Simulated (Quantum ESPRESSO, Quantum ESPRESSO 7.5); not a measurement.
**CsCl (caesium chloride type): gap and tunnelling decay against the lattice constant**

Aim: the equilibrium lattice constant of CsCl (caesium chloride type), and how gap and tunnelling decay along [001] change around it.

Main program and level: Quantum ESPRESSO 7.5; plane-wave DFT, PBE, GBRV ultrasoft pseudopotentials.

The structure was built from a prototype and need not be the compound's stable phase.

## Step 1: The structure

Symmetry: Pm-3m, No. 221, cubic system. The conventional cell has a = 3.892 Å, b = 3.892 Å, c = 3.892 Å, α = 90.00°, β = 90.00°, γ = 90.00°. Nearest to Cs lie 8 Cl at 3.37 Å. Cl has 8 Cs at 3.37 Å nearest. Farther neighbours and most contacts between anions are not listed.

## Step 2: Ground state, a = 3.892 Å

pwcond needs a cell whose third axis lies along the current and stands perpendicular to the other two.

File a0.scf.in:

```
&control
  prefix = 'a0.scf'
  outdir = './out'
  pseudo_dir = './pseudo'
  calculation = 'scf'
  tprnfor = .true.
/
&system
  ibrav = 0
  nat = 2
  ntyp = 2
  ecutwfc = 40
  ecutrho = 200
  occupations = 'fixed'
  nbnd = 12
/
&electrons
  conv_thr = 1e-09
  mixing_beta = 0.6
  electron_maxstep = 120
/
ATOMIC_SPECIES
  Cs  132.9055  cs_pbe_v1.uspp.F.UPF
  Cl  35.4500  cl_pbe_v1.4.uspp.F.UPF
CELL_PARAMETERS angstrom
  3.89200000000000 0.00000000000000 0.00000000000000
  0.00000000000000 3.89200000000000 0.00000000000000
  0.00000000000000 0.00000000000000 3.89200000000000
ATOMIC_POSITIONS crystal
  Cs  0.000000000000 0.000000000000 0.000000000000
  Cl  0.500000000000 0.500000000000 0.500000000000
K_POINTS automatic
  6 6 6 0 0 0
```

Started as:

```sh
$ OMP_NUM_THREADS=1 mpirun -n 2 pw.x -nk 2 -in a0.scf.in > a0.scf.out
```

The log of the run:

```text
Program PWSCF v.7.5 starts
[citation notice left out]

     Parallel version (MPI & OpenMP), running on       2 processor cores
     Number of MPI processes:                 2
     Threads/MPI process:                     1

     MPI processes distributed on     1 nodes
[...]
Current dimensions of program PWSCF are:
     Max number of different atomic species (ntypx) = 10
     Max number of k-points (npk) =  40000
     Max angular momentum in pseudopotentials (lmaxx) =  4
     Message from routine setup:
     using ibrav=0 with symmetry is DISCOURAGED, use correct ibrav instead

     K-points division:     npool     =       2
     Subspace diagonalization in iterative solution of the eigenvalue problem:
     a serial algorithm will be used

     G-vector sticks info
     --------------------
     sticks:   dense  smooth     PW     G-vecs:    dense   smooth      PW
     Sum         869     681    221                19093    13613    2373

     Using Slab Decomposition

     bravais-lattice index     =            0
     lattice parameter (alat)  =       7.3548  a.u.
     unit-cell volume          =     397.8461 (a.u.)^3
     number of atoms/cell      =            2
     number of atomic types    =            2
     number of electrons       =        16.00
     number of Kohn-Sham states=           12
     kinetic-energy cutoff     =      40.0000  Ry
     charge density cutoff     =     200.0000  Ry
     scf convergence threshold =      1.0E-09
     mixing beta               =       0.6000
     number of iterations used =            8  plain     mixing
     Exchange-correlation=  SLA  PW   PBX  PBC
                           (   1   4   3   4   0   0   0)

     celldm(1)=   7.354814  celldm(2)=   0.000000  celldm(3)=   0.000000
     celldm(4)=   0.000000  celldm(5)=   0.000000  celldm(6)=   0.000000

     crystal axes: (cart. coord. in units of alat)
               a(1) = (   1.000000   0.000000   0.000000 )
               a(2) = (   0.000000   1.000000   0.000000 )
               a(3) = (   0.000000   0.000000   1.000000 )

     reciprocal axes: (cart. coord. in units 2 pi/alat)
               b(1) = (  1.000000  0.000000  0.000000 )
               b(2) = (  0.000000  1.000000  0.000000 )
               b(3) = (  0.000000  0.000000  1.000000 )

     PseudoPot. # 1 for Cs read from file:
     ./pseudo/cs_pbe_v1.uspp.F.UPF
     Pseudo is Ultrasoft + core correction, Zval =  9.0
     Generated by new atomic code, or converted to UPF format
     Using radial grid of  905 points,  6 beta functions with:
                l(1) =   0
                l(2) =   0
                l(3) =   1
                l(4) =   1
                l(5) =   2
                l(6) =   2
     Q(r) pseudized with  6 coefficients,  rinner =    1.500   1.500   1.500
                                                       1.500   1.500

     PseudoPot. # 2 for Cl read from file:
     ./pseudo/cl_pbe_v1.4.uspp.F.UPF
     Pseudo is Ultrasoft + core correction, Zval =  7.0
     Generated by new atomic code, or converted to UPF format
     Using radial grid of  909 points,  6 beta functions with:
                l(1) =   0
                l(2) =   0
                l(3) =   1
                l(4) =   1
                l(5) =   2
                l(6) =   2
     Q(r) pseudized with  8 coefficients,  rinner =    1.300   1.300   1.300
                                                       1.300   1.300

     atomic species   valence    mass     pseudopotential
     Cs                9.00   132.90550     Cs( 1.00)
     Cl                7.00    35.45000     Cl( 1.00)

     48 Sym. Ops., with inversion, found

   Cartesian axes

     site n.     atom                  positions (alat units)
         1        Cs     tau(   1) = (   0.0000000   0.0000000   0.0000000  )
         2        Cl     tau(   2) = (   0.5000000   0.5000000   0.5000000  )

     number of k points=    20
                       cart. coord. in units 2pi/alat
        k(    1) = (   0.0000000   0.0000000   0.0000000), wk =   0.0092593
        k(    2) = (   0.0000000   0.0000000   0.1666667), wk =   0.0555556
        k(    3) = (   0.0000000   0.0000000   0.3333333), wk =   0.0555556
        k(    4) = (   0.0000000   0.0000000  -0.5000000), wk =   0.0277778
        k(    5) = (   0.0000000   0.1666667   0.1666667), wk =   0.1111111
        k(    6) = (   0.0000000   0.1666667   0.3333333), wk =   0.2222222
        k(    7) = (   0.0000000   0.1666667  -0.5000000), wk =   0.1111111
        k(    8) = (   0.0000000   0.3333333   0.3333333), wk =   0.1111111
        k(    9) = (   0.0000000   0.3333333  -0.5000000), wk =   0.1111111
        k(   10) = (   0.0000000  -0.5000000  -0.5000000), wk =   0.0277778
[...]
k(   20) = (  -0.5000000  -0.5000000  -0.5000000), wk =   0.0092593

     Dense  grid:    19093 G-vectors     FFT dimensions: (  36,  36,  36)

     Smooth grid:    13613 G-vectors     FFT dimensions: (  30,  30,  30)

     Estimated max dynamical RAM per process >      45.70 MB

     Estimated total dynamical RAM >      86.74 MB

     Check: negative core charge=   -0.000001

     Initial potential from superposition of free atoms

     starting charge      15.9606, renormalised to      16.0000

     negative rho (up, down):  1.561E-02 0.000E+00
     Starting wfcs are   17 randomized atomic wfcs

     total cpu time spent up to now is        1.1 secs

     per-process dynamical memory:    45.5 Mb

     Self-consistent Calculation

     iteration #  1     ecut=    40.00 Ry     beta= 0.60
     Davidson diagonalization with overlap
     ethr =  1.00E-02,  avg # of iterations =  4.2

     Threshold (ethr) on eigenvalues was too large:
     Diagonalizing with lowered threshold

     Davidson diagonalization with overlap
     ethr =  4.53E-04,  avg # of iterations =  1.6

     negative rho (up, down):  1.610E-02 0.000E+00

     total cpu time spent up to now is        1.6 secs

     total energy              =     -96.60208610 Ry
     estimated scf accuracy    <       0.06996719 Ry

     iteration #  2     ecut=    40.00 Ry     beta= 0.60
[...]
negative rho (up, down):  1.555E-02 0.000E+00

[...]
total energy              =     -96.62340516 Ry
     estimated scf accuracy    <       0.00928457 Ry

     iteration #  3     ecut=    40.00 Ry     beta= 0.60
[...]
negative rho (up, down):  1.527E-02 0.000E+00

[...]
total energy              =     -96.62493018 Ry
     estimated scf accuracy    <       0.00045733 Ry

     iteration #  4     ecut=    40.00 Ry     beta= 0.60
[...]
negative rho (up, down):  1.530E-02 0.000E+00

[...]
total energy              =     -96.62498496 Ry
     estimated scf accuracy    <       0.00001743 Ry

     iteration #  5     ecut=    40.00 Ry     beta= 0.60
[...]
negative rho (up, down):  1.531E-02 0.000E+00

[...]
total energy              =     -96.62499328 Ry
     estimated scf accuracy    <       0.00000033 Ry

     iteration #  6     ecut=    40.00 Ry     beta= 0.60
[...]
negative rho (up, down):  1.531E-02 0.000E+00

[...]
total energy              =     -96.62499387 Ry
     estimated scf accuracy    <          5.0E-09 Ry

     iteration #  7     ecut=    40.00 Ry     beta= 0.60
[...]
negative rho (up, down):  1.530E-02 0.000E+00

[...]
End of self-consistent calculation

          k = 0.0000 0.0000 0.0000 (  1743 PWs)   bands (ev):

   -14.5160  -7.7377  -0.8562  -0.8562  -0.8562   4.7242   4.7242   4.7242
     9.8781   9.8781  10.8967  15.3227

          k = 0.0000 0.0000 0.1667 (  1723 PWs)   bands (ev):

   -14.4746  -7.7731  -1.0564  -0.7918  -0.7918   4.2564   4.6178   4.6178
    10.0943  10.6812  11.6714  15.0759

          k = 0.0000 0.0000 0.3333 (  1727 PWs)   bands (ev):

   -14.3892  -7.8538  -1.3873  -0.6550  -0.6550   3.4865   4.3929   4.3929
    10.6810  12.3550  13.4560  14.5083

          k = 0.0000 0.0000-0.5000 (  1686 PWs)   bands (ev):

   -14.3449  -7.8993  -1.5233  -0.5818  -0.5818   3.1514   4.2739   4.2739
    11.1644  13.2177  13.5536  14.8077

          k = 0.0000 0.1667 0.1667 (  1715 PWs)   bands (ev):

   -14.4353  -7.7858  -1.2049  -0.8783  -0.7335   3.9928   4.5528   4.5741
    10.5683  11.1814  12.0389  14.6775

          k = 0.0000 0.1667 0.3333 (  1711 PWs)   bands (ev):

   -14.3541  -7.8201  -1.5226  -0.9783  -0.6105   3.6201   4.3867   4.4094
    11.1196  12.4074  12.9192  14.0378

[...]
highest occupied, lowest unoccupied level (ev):     4.7242    9.8781

!    total energy              =     -96.62499387 Ry
     estimated scf accuracy    <          4.1E-10 Ry

     The total energy is the sum of the following terms:
     one-electron contribution =      -1.29448614 Ry
     hartree contribution      =       8.44576278 Ry
     xc contribution           =     -39.88714976 Ry
     ewald contribution        =     -63.88912076 Ry

     convergence has been achieved in   7 iterations

     negative rho (up, down):  1.530E-02 0.000E+00

     Forces acting on atoms (cartesian axes, Ry/au):

     atom    1 type  1   force =     0.00000000    0.00000000    0.00000000
     atom    2 type  2   force =     0.00000000    0.00000000    0.00000000

     Total force =     0.000000     Total SCF correction =     0.000000

[...]
=------------------------------------------------------------------------------=
   JOB DONE.
=------------------------------------------------------------------------------=
```

It took 4.2 s on 2 MPI ranks of Intel Xeon Platinum 8488C (Sapphire Rapids), shared host; peak memory 0.19 GiB; 8.1 s of CPU time.

Read from the output:

| Quantity | Value |
| --- | --- |
| free energy | -1314.6500 eV |
| valence top, on the run's zero | 4.724 eV |
| conduction bottom, on the run's zero | 9.878 eV |
| gap by band count | 5.154 eV |

[end of part 1 of 4]

[Logs are printed without paths, hosts, clocks, repeated set-up lines and the standing remarks that a program may print on its own settings, such as how far it seeks lower states.]

[Hosts, paths, dates, database ids (printed as entryN), source tags and the programs' standing remarks are cut or masked in the printed files.]

[Maps of the electrostatic potential energy from the unnamed code leave out the sawtooth potential of an applied field or a dipole correction, so their vacuum need not be flat; planar profiles and work functions include it.]
